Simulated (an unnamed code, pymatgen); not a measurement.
# Indexing a powder pattern

The list is the powder pattern of one crystalline phase, taken with Co Kα (mean) X-rays, λ = 1.79026 Å. It contains Ag, Co and S. Its calculated density is 4.97 g/cm³.

Calculated pattern (pymatgen): kinematic powder X-ray diffraction, neutral independent atoms without anomalous dispersion, Lorentz-polarisation factor of an unpolarised beam without monochromator, no thermal factor. Listed are all lines between 0° and 70°, the first 20.

```
2θ (°)      I
16.498   10.7
28.047    0.9
31.021   23.6
32.713  100.0
33.351   16.8
35.333   64.9
42.308   17.3
44.120   16.3
45.704    8.3
46.188    0.1
50.990    2.5
54.910   73.6
57.977   15.9
59.201   11.5
60.720    0.8
60.893   19.6
64.665   11.3
67.218    4.7
67.248    0.6
68.346    0.4
```

Q: What are the crystal system, the lattice parameters and the possible space groups?

The lines index on orthorhombic axes, where 1/d² = h²/a² + k²/b² + l²/c². Least squares over the listed lines gives 1/a² = 0.089249, 1/b² = 0.073283 and 1/c² = 0.025691 Å⁻².

```
2θ (°)  1/d² obs  hkl  1/d² calc
16.498   0.02569  001    0.02569
28.047   0.07328  010    0.07328
31.021   0.08925  100    0.08925
32.713   0.09898  011    0.09897
33.351   0.10276  002    0.10277
35.333   0.11494  101    0.11494
42.308   0.16253  110    0.16253
44.120   0.17605  012    0.17605
45.704   0.18823  111    0.18822
46.188   0.19201  102    0.19201
50.990   0.23123  003    0.23122
54.910   0.26529  112    0.26530
57.977   0.29313  020    0.29313
59.201   0.30450  013    0.30451
60.720   0.31883  021    0.31882
60.893   0.32047  103    0.32047
64.665   0.35699  200    0.35699
67.218   0.38238  120    0.38238
67.248   0.38268  201    0.38269
68.346   0.39376  113    0.39375
```

Cell: a = 3.3473 Å, b = 3.6940 Å, c = 6.2389 Å; volume 77.1 Å³. The axes may be named in another order, which changes the symbols below.

In the true structure no condition holds for general hkl: the lattice is primitive. The space group sets no further condition on zones or rows. Absences alone leave P222, P2mm, Pm2m, Pmm2 and Pmmm; intensities must choose among them.

The cell's mass is ρV/1.6605 = 231 u, which 1 × CoAgS2 (230.93 u each) matches.

Structure used (CoAgS2, Pmmm (no. 47)):

| site | atom | x | y | z |
| --- | --- | --- | --- | --- |
| 1a | Ag | 0 | 0 | 0 |
| 1h | Co | 1/2 | 1/2 | 1/2 |
| 2r | S | 0 | 1/2 | 0.7265 |

A made-up structure: cell and coordinates come from a PBE relaxation of a made-up starting structure.

Wall times of the underlying runs (CoAgS2), all on 4 threads of AMD EPYC 9B45 (Zen 5), shared host:

| program | run | level | atoms | k-mesh | cutoff | wall time |
| --- | --- | --- | --- | --- | --- | --- |
| pymatgen | X-ray powder pattern | – | – | – | – | 0.91 s |
| unnamed code | cell relaxation | PBE, spin-polarised | 4 | 8×7×5 | 420 eV | 9.3 s |

[Logs are printed without paths, hosts, clocks, repeated set-up lines and the standing remarks that a program may print on its own settings, such as how far it seeks lower states.]

[A formula made up here can match a known compound.]
